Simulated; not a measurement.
# Simulated STM of W(110)-(rectangular two-atom cell)-Bi, hollow site, part 2 of 4

What would an STM show on W(110)-(rectangular two-atom cell)-Bi, hollow site at several biases?

Plane-wave DFT, PBEsol, built-in PAW (the session's first sound run).

So far, work function, upper face (eV): step 2 (relaxing the slab) 4.11.

## 3. Band densities for the images

This step: plane-wave DFT, PBEsol, built-in PAW; Tersoff-Hamann images.

In the Tersoff-Hamann model the current follows the density of the states between the Fermi level and the bias, at the tip's place. That density is a faint tail, so the mesh is dense, empty bands are added and converged tightly, and narrow windows give the spectrum.

input.yaml reads:

```yaml
crystal:
  lattice:
    - [4.4689148571, 0.0, 0.0]
    - [0.0, 3.16, 0.0]
    - [0.0, 0.0, 26.475687073]
  atoms:
    - { symbol: W, position: [0.0, 0.0, 0.3210492697] }
    - { symbol: W, position: [0.5, 0.5, 0.3210492697] }
    - { symbol: W, position: [0.0, 0.5, 0.4054458492] }
    - { symbol: W, position: [0.5, 0.0, 0.4054458492] }
    - { symbol: W, position: [-0.0004629205, 0.0, 0.4886759577] }
    - { symbol: W, position: [0.4995287808, 0.5, 0.4900563686] }
    - { symbol: W, position: [-0.0008115251, 0.5, 0.5706184047] }
    - { symbol: W, position: [0.4992188754, 0.0, 0.5739778218] }
    - { symbol: Bi, position: [0.9992351224, 0.0, 0.6603552527] }
kpoints:
  mp_grid: { grid: [14, 20, 1] }
hamiltonian:
  xc: pbesol
scf:
  occupations: { method: fermi_dirac, width: 0.05 }
  convergence: { dr2_threshold: 1.0e-09 }
  n_extra_bands: 20
efield:
  axis: 3
  dipole_correction: true
  ramp_position: 0.97
  ramp_width: 0.06
output:
  band_densities:
    - { e_range: [-0.2, 0] }
    - { e_range: [-0.7, 0] }
    - { e_range: [-1.5, 0] }
    - { e_range: [0, 0.2] }
    - { e_range: [0, 0.7] }
    - { e_range: [0, 1.5] }
    - { e_range: [-2.0, -1.8] }
    - { e_range: [-1.8, -1.6] }
    - { e_range: [-1.6, -1.4] }
    - { e_range: [-1.4, -1.2] }
    - { e_range: [-1.2, -1.0] }
    - { e_range: [-1.0, -0.8] }
    - { e_range: [-0.8, -0.6] }
    - { e_range: [-0.6, -0.4] }
    - { e_range: [-0.4, -0.2] }
    - { e_range: [0.2, 0.4] }
    - { e_range: [0.4, 0.6] }
    - { e_range: [0.6, 0.8] }
    - { e_range: [0.8, 1.0] }
    - { e_range: [1.0, 1.2] }
    - { e_range: [1.2, 1.4] }
    - { e_range: [1.4, 1.6] }
    - { e_range: [1.6, 1.8] }
    - { e_range: [1.8, 2.0] }
  band_residual_tolerance: 0.0001
  dos: { projected: true, e_range: [-5, 4] }
  write_potential: true
  write_density: true
  volumetric_format: npy
```

The run is started by

```bash
$ dft run input.yaml --threads 4 --pin off --max-ram 6144MiB --backend cpu --events-out ev --progress --plain --runs-dir out
```

Numbers of over 12 decimals in the logs are rounded to 6 here.

Output:

```text
[...]
Crystal: 9 atoms, lattice volume = 373.884 Å³
Basis set: ecut = 420 eV, 7301 PW (Γ)
Bands: 84, of which v1, the nominal top of the filled ones, is band 64 counted from 1 (63 counted from 0)
Symmetry: 2 space group operations
[...]
k-points: 88 of 280 (time reversal used)
[...]
SCF iter   1: F=—  HF=-94290.080291 eV  |F-HF|=—  |Δ(HF+E_count)|=         —  Δρ=7.87e-3  dr2=5.08e0  ethr=1.77e-3  p=0.152 e·Å  D=7.34e-2 V/Å  ΔV_dip=-1.94 eV  dr2_dipole=3.04e0  V_vac-E_F(+/−)=3.32/5.26 eV  ⟨swp⟩=8.6  Hψ=34437  notcnv=0  defer=253
[...]
SCF iter  14: F=-94289.903970 eV  HF=-94289.903970 eV  |F-HF|=2.62e-10  |Δ(HF+E_count)|=  1.31e-10  Δρ=1.11e-7  dr2=2.07e-10  ethr=1.00e-12  p=0.067 e·Å  D=3.25e-2 V/Å  ΔV_dip=-0.86 eV  dr2_dipole=2.47e-11  V_vac-E_F(+/−)=4.12/4.99 eV  ⟨swp⟩=18.1  Hψ=29560  notcnv=0
SCF 1 converged in 14 iterations: F = -94289.903970 eV  dr2 = 2.07e-10
[...]
NSCF: frozen V_eff on 4 k-points
efield: sawtooth ramp at fractional position 0.9700 (kept from the solve that this one continues, or follows in the run), width 0.0600; the density the first Hamiltonian is built on has a dipole p = 0.067 e·Å; the dipole correction subtracts the counter field D = 3.25e-2 V/Å, which shifts the + side's vacuum level by -0.86 eV against the − side's; the planar-averaged density in the ramp window peaks in size at 6.3e-7 e/Å³
WARN: The output density's exchange-correlation potential varies sharply where the density is thin. Do not read a vacuum level from v_tot or v_xc, or from such a field of the output density. On a cell that repeats whose density bears no net charge and no dipole along the vacuum's axis use v_es (v_loc + v_h of the components); under efield.dipole_correction with no amplitude use v_es + v_field, which holds any externa [...]
SCF converged after 14 iterations
Free energy (F): -94289.903970 eV
[...]
Internal energy: -94289.863681 eV  (E = F + TS)
E sigma→0 (E₀):  -94289.883825 eV
Entropy (-TS):   -0.040289 eV (-4.477 meV/atom)
Fermi energy:    5.934531 eV
Dipole field:    D = 0.032543 V/Å  (p = 0.067241 e·Å, saw-weighted, corrected)
Work function:   Φ+ = 4.1250 eV   Φ− = 4.9866 eV
[...]
--- Band table (eV; the first three rows and the last of 88) ---
  k-point 0: bands = [... 60 lower, 5.1965, 6.0970, 6.3682, 6.6734, 6.9193, 6.9514, 7.2418, 7.4249, ... 16 higher]
  k-point 1: bands = [... 60 lower, 5.2678, 6.0135, 6.1523, 6.8084, 6.8889, 7.0967, 7.1995, 7.4660, ... 16 higher]
  k-point 2: bands = [... 60 lower, 5.3768, 5.6332, 5.9828, 6.7901, 7.0643, 7.0997, 7.2240, 7.6320, ... 16 higher]
  k-point 87: bands = [... 60 lower, 5.6117, 6.3488, 6.7670, 6.8644, 7.8115, 7.8122, 7.8879, 7.9575, ... 16 higher]
--- Band densities, each state counted as filled ---
  window                                       electrons  max residual (eV)  cut levels
  e_range: [-0.2, 0]                            1.000000             4.4e-6           0
  e_range: [-0.7, 0]                            4.100000             4.4e-6           0
  e_range: [-1.5, 0]                           10.528571             4.4e-6           0
  e_range: [0, 0.2]                             0.850000             1.8e-5           0
  e_range: [0, 0.7]                             3.764286             3.8e-5           0
  e_range: [0, 1.5]                            10.457143             4.3e-5           0
  e_range: [-2, -1.8]                           2.371429             2.9e-6           0
  e_range: [-1.8, -1.6]                         2.264286             2.9e-6           0
  e_range: [-1.6, -1.4]                         2.350000             3.2e-6           0
  e_range: [-1.4, -1.2]                         1.957143             3.2e-6           0
  e_range: [-1.2, -1]                           1.264286             3.2e-6           0
  e_range: [-1, -0.8]                           1.385714             3.3e-6           0
  e_range: [-0.8, -0.6]                         1.342857             3.2e-6           0
  e_range: [-0.6, -0.4]                         1.250000             3.3e-6           0
  e_range: [-0.4, -0.2]                         1.107143             3.0e-6           0
  e_range: [0.2, 0.4]                           1.264286             2.4e-5           0
  e_range: [0.4, 0.6]                           1.150000             3.8e-5           0
  e_range: [0.6, 0.8]                           1.371429             4.0e-5           0
  e_range: [0.8, 1]                             1.742857             3.6e-5           0
  e_range: [1, 1.2]                             1.600000             3.8e-5           0
  e_range: [1.2, 1.4]                           1.650000             3.5e-5           0
  e_range: [1.4, 1.6]                           1.528571             4.3e-5           0
  e_range: [1.6, 1.8]                           2.064286             4.7e-5           0
  e_range: [1.8, 2]                             2.071429             3.4e-5           0
```

It took 2.5 min on 4 threads of Arm Neoverse V1, shared host; peak memory 2.9 GiB; 9.7 min of CPU time.

The column dr2 measures how far the density is from self-consistency, as an energy; F and HF (Harris–Foulkes) agree once it is small.

Numbers from this step:

```
energy at zero smearing        : -94289.8838 eV
work function, upper face      : 4.125 eV
work function, lower face      : 4.987 eV
dipole along the normal        : 0.06724 e·Å
decay constant at -0.2 V       : 1.186 Å⁻¹
decay constant at -0.7 V       : 1.203 Å⁻¹
decay constant at -1.5 V       : 1.225 Å⁻¹
decay constant at +0.2 V       : 1.050 Å⁻¹
decay constant at +0.7 V       : 1.071 Å⁻¹
decay constant at +1.5 V       : 0.9957 Å⁻¹
step between the vacuum levels : -0.8616 eV
```

Tip height over the top atom over a1 and a2. Constant current at the density 5.468e-07 e/Å^3, sample bias +0.2 V.

Ten even steps from '0' (4.448 Å) to '9' (4.546 Å):
```
999988776544333333344567788999
999988776544333233344567788999
999888766543332223334566788899
998887765443322222334456778889
888877665433222222233456677888
888777654432211111223445677788
887776654332111111123345667778
777766544322110001122344566777
777665543321100000112334556677
776665443221100000112234456667
766665443211000000012234456666
666655443211000000011234455666
766665443211000000012234456666
776665443221100000112234456667
777665543321100000112334556677
777766544322110001122344566777
887776654332111111123345667778
888777654432211111223445677788
888877665433222222233456677888
998887765443322222334456778889
999888766543332223334566788899
999988776544333233344567788999
999988776544333333344567788999
999988776554333333345567788999
```
Columns: a1 from 0 to 0.967; rows upwards: a2 from 0 to 0.958.

Tip height over the top atom over a1 and a2. Constant current at the density 2.518e-06 e/Å^3, sample bias +0.7 V.

Ten even steps from '_' (4.44 Å) to '@' (4.55 Å):
```
@@@@@@@@%%%%##**++==----::..........::----==++**##%%%%@@@@@@
@@@@@@@@%%%%##**++==----::..........::----==++**##%%%%@@@@@@
@@@@@@@@%%####**++==--::::..........::::--==++**####%%@@@@@@
@@@@@@%%%%####**++==--::::..........::::--==++**####%%%%@@@@
@@@@@@%%%%##****++==--::..............::--==++****##%%%%@@@@
@@@@%%%%####**++==----::....______....::----==++**####%%%%@@
%%%%%%%%####**++==--::::....______....::::--==++**####%%%%%%
%%%%%%%%##****++==--::....__________....::--==++****##%%%%%%
%%%%%%####****++==--::....__________....::--==++****####%%%%
%%%%%%####**++++==--::....__________....::--==++++**####%%%%
%%%%%%####**++====--::..______________..::--====++**####%%%%
%%%%%%####**++====--::..______________..::--====++**####%%%%
%%%%%%####**++====--::..______________..::--====++**####%%%%
%%%%%%####**++++==--::....__________....::--==++++**####%%%%
%%%%%%####****++==--::....__________....::--==++****####%%%%
%%%%%%%%##****++==--::....__________....::--==++****##%%%%%%
%%%%%%%%####**++==--::::....______....::::--==++**####%%%%%%
@@@@%%%%####**++==----::....______....::----==++**####%%%%@@
@@@@@@%%%%##****++==--::..............::--==++****##%%%%@@@@
@@@@@@%%%%####**++==--::::..........::::--==++**####%%%%@@@@
@@@@@@@@%%####**++==--::::..........::::--==++**####%%@@@@@@
@@@@@@@@%%%%##**++==----::..........::----==++**##%%%%@@@@@@
@@@@@@@@%%%%##**++==----::..........::----==++**##%%%%@@@@@@
@@@@@@@@%%%%##**++==----::::......::::----==++**##%%%%@@@@@@
```
Columns: a1 from 0 to 0.967; rows upwards: a2 from 0 to 0.958.

Tip height over the top atom over a1 and a2. Constant current at the density 3.143e-04 e/Å^3, sample bias +1.5 V.

Values in Å, 12 rows by 16 columns, each cell a mean:
```
3.13 3.12 3.09 3.05 3.00 2.94 2.89 2.85 2.84 2.87 2.91 2.97 3.03 3.07 3.11 3.12
3.13 3.11 3.09 3.05 2.99 2.94 2.88 2.84 2.84 2.86 2.91 2.97 3.02 3.07 3.10 3.12
3.12 3.11 3.08 3.04 2.99 2.93 2.87 2.83 2.82 2.85 2.90 2.96 3.01 3.06 3.10 3.12
3.11 3.10 3.07 3.03 2.98 2.92 2.86 2.82 2.81 2.84 2.89 2.95 3.00 3.05 3.09 3.11
3.11 3.09 3.07 3.02 2.97 2.91 2.85 2.81 2.80 2.83 2.88 2.94 3.00 3.05 3.08 3.10
3.10 3.09 3.06 3.02 2.96 2.90 2.85 2.81 2.80 2.82 2.87 2.93 2.99 3.04 3.08 3.10
3.11 3.09 3.06 3.02 2.96 2.90 2.85 2.81 2.80 2.82 2.87 2.93 2.99 3.04 3.08 3.10
3.11 3.10 3.07 3.03 2.97 2.91 2.86 2.82 2.81 2.83 2.88 2.94 3.00 3.05 3.08 3.11
3.12 3.10 3.08 3.03 2.98 2.92 2.87 2.83 2.82 2.84 2.89 2.95 3.01 3.06 3.09 3.11
3.12 3.11 3.08 3.04 2.99 2.93 2.88 2.84 2.83 2.86 2.90 2.96 3.02 3.06 3.10 3.12
3.13 3.12 3.09 3.05 3.00 2.94 2.89 2.85 2.84 2.86 2.91 2.97 3.02 3.07 3.10 3.12
3.13 3.12 3.09 3.05 3.00 2.94 2.89 2.85 2.84 2.87 2.92 2.97 3.03 3.07 3.11 3.13
```
Columns: a1 from 0 to 0.967; rows upwards: a2 from 0 to 0.958.

Tip height over the top atom over a1 and a2. Constant current at the density 2.664e-06 e/Å^3, sample bias -0.7 V.

Ten even steps from '0' (4.27 Å) to '9' (4.66 Å):
```
999998776544322222344567789999
999988776543322222334567788999
999988776543222122334567788999
999888765543221112234566788999
999887765443211111234456778899
988887665432211111233456778888
888877655432111011223455677888
888777654432110001123445677788
887776654322100000123345667778
877776554321100000122345567777
777766554321100000112345566777
777766554321100000112345566777
777766554321100000112345566777
877776554321100000122345567777
887776654322100000123345667778
888777654432110001123445677788
888877655432111011223455677888
988887665432211111233456778888
999887765443211111234456778899
999888765543221112234566788999
999988776543222122334567788999
999988776543322222334567788999
999998776544322222344567789999
999998776544322222344567789999
```
Columns: a1 from 0 to 0.967; rows upwards: a2 from 0 to 0.958.

Density over a1 and a2. Constant height 4.5 Å over the top atom, sample bias +0.2 V.

Values in units of 1e-7 e/Å³, 12 rows by 16 columns, each cell a mean:
```
6.0 6.0 5.9 5.8 5.6 5.4 5.3 5.2 5.2 5.3 5.4 5.5 5.7 5.8 5.9 6.0
6.0 5.9 5.8 5.7 5.5 5.4 5.3 5.2 5.2 5.2 5.3 5.5 5.6 5.8 5.9 6.0
5.9 5.8 5.7 5.6 5.5 5.3 5.2 5.1 5.1 5.1 5.2 5.4 5.5 5.7 5.8 5.9
5.8 5.7 5.6 5.5 5.4 5.2 5.1 5.0 5.0 5.1 5.2 5.3 5.4 5.6 5.7 5.8
5.7 5.7 5.6 5.4 5.3 5.2 5.0 5.0 5.0 5.0 5.1 5.2 5.4 5.5 5.6 5.7
5.7 5.6 5.5 5.4 5.3 5.1 5.0 4.9 4.9 5.0 5.1 5.2 5.3 5.5 5.6 5.6
5.7 5.6 5.5 5.4 5.3 5.1 5.0 4.9 4.9 5.0 5.1 5.2 5.3 5.5 5.6 5.7
5.7 5.7 5.6 5.5 5.3 5.2 5.1 5.0 5.0 5.0 5.1 5.3 5.4 5.5 5.6 5.7
5.8 5.8 5.7 5.6 5.4 5.3 5.1 5.1 5.1 5.1 5.2 5.3 5.5 5.6 5.7 5.8
5.9 5.9 5.8 5.7 5.5 5.4 5.2 5.2 5.1 5.2 5.3 5.4 5.6 5.7 5.8 5.9
6.0 6.0 5.9 5.7 5.6 5.4 5.3 5.2 5.2 5.2 5.4 5.5 5.6 5.8 5.9 6.0
6.0 6.0 5.9 5.8 5.6 5.5 5.3 5.2 5.2 5.3 5.4 5.5 5.7 5.8 5.9 6.0
```
Columns: a1 from 0 to 0.967; rows upwards: a2 from 0 to 0.958.

Table of local density of states 4 A over the top atom by energy, zero at the Fermi level; values in e/(Å³ eV):

```tsv
energy (eV)	mean over the cell	over Bi (atom 9)
-1.90	1.5e-5	2.0e-5
-1.70	1.6e-5	2.2e-5
-1.50	1.8e-5	2.3e-5
-1.30	1.6e-5	2.1e-5
-1.10	5.9e-6	7.9e-6
-0.90	7.4e-6	9.8e-6
-0.70	1.3e-5	1.9e-5
-0.50	1.7e-5	2.4e-5
-0.30	1.2e-5	1.7e-5
-0.10	6.4e-6	8.7e-6
0.10	7.9e-6	8.7e-6
0.30	1.2e-5	1.4e-5
0.50	1.2e-5	1.4e-5
0.70	2.1e-5	2.3e-5
0.90	4.7e-5	5.3e-5
1.10	3.4e-5	3.7e-5
1.30	6.9e-5	7.2e-5
1.50	3.9e-5	4.3e-5
1.70	1.1e-4	9.6e-5
1.90	2.8e-4	2.6e-4
```

States from 0 to 0.7 eV. The planar mean of the window's density by height over the top atom:

```tsv
height over the top atom (Å)	planar mean of the window's density (e/Å³)
1.50	0.00127
1.75	7.9e-4
2.00	4.9e-4
2.25	2.9e-4
2.50	1.7e-4
2.75	1.0e-4
3.00	6.2e-5
3.25	3.6e-5
3.50	2.1e-5
3.75	1.3e-5
4.00	7.4e-6
4.25	4.3e-6
4.50	2.5e-6
4.75	1.5e-6
5.00	8.5e-7
5.25	4.9e-7
5.50	2.9e-7
5.75	1.7e-7
6.00	9.6e-8
6.25	5.6e-8
6.50	3.3e-8
6.75	1.9e-8
7.00	1.1e-8
```

Projected DOS per atom over height of the atomic layer and energy from the Fermi level. Layers: W2 W2 W2 W2 Bi from below.

Ten even steps from '_' (0.17 states/eV) to '@' (1.83 states/eV), each cell a mean:
```
--------..
**##%%**--
**%%@@##--
%%**++##::
++++==**::
++**++++::
++======..
++==--==..
++::::::__
==..__..__
==____--::
++..::----
**::::==--
@@==++##==
##==**##--
++++++**==
%%****##::
++@@@@++--
..::::--::
::--::--..
==++==--__
::++++==__
```
Columns: height of the atomic layer (Å) from 8.5 to 17.5; rows upwards: energy from the Fermi level (eV) from -4.97 to 3.92.

Band density in the ca plane at fractional y = 0.000, with atoms of W and Bi within 0.2 Å of it.

Values in units of 1e-2 Å⁻³, 7 rows by 16 columns, each cell a mean:
```
1.9 0.6 0.1 0.3 0.8 0.6 0.1 0.1 0.2 0.2 0.2 0.0 0.0 0.0 0.0 0.0
0.7 0.3 0.4 0.2 0.5 0.3 0.3 0.4 0.5 0.5 0.2 0.0 0.0 0.0 0.0 0.0
0.7 0.4 0.9 0.5 0.2 0.3 1.2 1.3 0.7 0.3 0.1 0.0 0.0 0.0 0.0 0.0
0.6 0.6 1.1 1.0 0.2 0.3 2.6 2.3 1.0 0.2 0.0 0.0 0.0 0.0 0.0 0.0
0.7 0.4 0.7 0.3 0.3 0.2 0.8 0.9 0.6 0.4 0.1 0.0 0.0 0.0 0.0 0.0
0.9 0.3 0.3 0.2 0.7 0.4 0.2 0.2 0.4 0.5 0.2 0.0 0.0 0.0 0.0 0.0
2.0 0.7 0.1 0.4 0.9 0.7 0.1 0.1 0.1 0.2 0.2 0.0 0.0 0.0 0.0 0.0
```
Columns run along c (16.0 Å, from fractional 0.32 to 0.92 of the cell), rows up along a (4.5 Å). Atoms in or near the plane, at fractional coordinates: W at (0.32, 0.00), W at (0.41, 0.50), W at (0.49, 0.00), W at (0.57, 0.50), Bi at (0.66, 0.00).

Band density in the ca plane at fractional y = 0.000, with atoms of W and Bi within 0.2 Å of it.

Values in units of 1e-2 Å⁻³, 7 rows by 16 columns, each cell a mean:
```
7.8 2.6 0.6 1.2 2.9 2.1 1.1 1.0 1.2 1.4 1.8 0.2 0.0 0.0 0.0 0.0
3.2 1.1 1.1 0.9 1.6 1.2 1.6 1.9 2.6 3.1 1.3 0.1 0.0 0.0 0.0 0.0
2.8 1.7 2.7 1.8 1.0 1.0 4.6 5.1 3.1 1.8 0.5 0.1 0.0 0.0 0.0 0.0
2.4 2.3 3.4 2.9 0.9 1.2 9.2 8.1 3.7 1.2 0.3 0.0 0.0 0.0 0.0 0.0
3.0 1.4 2.2 1.3 1.1 1.0 3.0 3.8 2.9 2.2 0.7 0.1 0.0 0.0 0.0 0.0
4.2 1.3 0.9 0.9 2.0 1.4 1.4 1.5 2.3 2.7 1.6 0.2 0.0 0.0 0.0 0.0
7.9 3.0 0.6 1.4 3.3 2.6 1.1 0.9 1.0 1.3 1.7 0.3 0.0 0.0 0.0 0.0
```
Columns run along c (16.0 Å, from fractional 0.32 to 0.92 of the cell), rows up along a (4.5 Å). Atoms in or near the plane, at fractional coordinates: W at (0.32, 0.00), W at (0.41, 0.50), W at (0.49, 0.00), W at (0.57, 0.50), Bi at (0.66, 0.00).

Band density in the ca plane at fractional y = 0.000, with atoms of W and Bi within 0.2 Å of it.

Values in Å⁻³, 7 rows by 16 columns, each cell a mean:
```
0.18 0.06 0.02 0.03 0.09 0.06 0.04 0.03 0.03 0.03 0.04 0.01 0.00 0.00 0.00 0.00
0.08 0.03 0.04 0.03 0.04 0.03 0.04 0.05 0.06 0.07 0.03 0.00 0.00 0.00 0.00 0.00
0.06 0.04 0.08 0.05 0.03 0.03 0.10 0.11 0.06 0.03 0.01 0.00 0.00 0.00 0.00 0.00
0.06 0.06 0.10 0.09 0.02 0.03 0.17 0.17 0.06 0.02 0.01 0.00 0.00 0.00 0.00 0.00
0.06 0.03 0.07 0.04 0.03 0.03 0.07 0.09 0.06 0.04 0.01 0.00 0.00 0.00 0.00 0.00
0.10 0.03 0.03 0.03 0.05 0.04 0.04 0.05 0.05 0.06 0.03 0.00 0.00 0.00 0.00 0.00
0.18 0.07 0.02 0.04 0.10 0.08 0.04 0.03 0.03 0.03 0.04 0.01 0.00 0.00 0.00 0.00
```
Columns run along c (16.0 Å, from fractional 0.32 to 0.92 of the cell), rows up along a (4.5 Å). Atoms in or near the plane, at fractional coordinates: W at (0.32, 0.00), W at (0.41, 0.50), W at (0.49, 0.00), W at (0.57, 0.50), Bi at (0.66, 0.00).

By hand: a state at energy E under a flat barrier decays with κ = 0.512 √(barrier in eV) Å⁻¹. For the window at +0.2 V the mean barrier is 4.12 − (+0.10) = 4.02 eV, so κ = 1.03 Å⁻¹ for states at the zone centre; the fit gives 1.05 Å⁻¹. It is larger, as for states with momentum along the surface, which decay faster.

Over the biases and setpoints the corrugation runs from 0.098 to 0.84 Å.

(Continued in part 3 of 4.)

[Logs are printed without paths, hosts, clocks, repeated set-up lines and the standing remarks that a program may print on its own settings, such as how far it seeks lower states.]

[Hosts, paths, dates, database ids (printed as entryN), source tags and the programs' standing remarks are cut or masked in the printed files.]
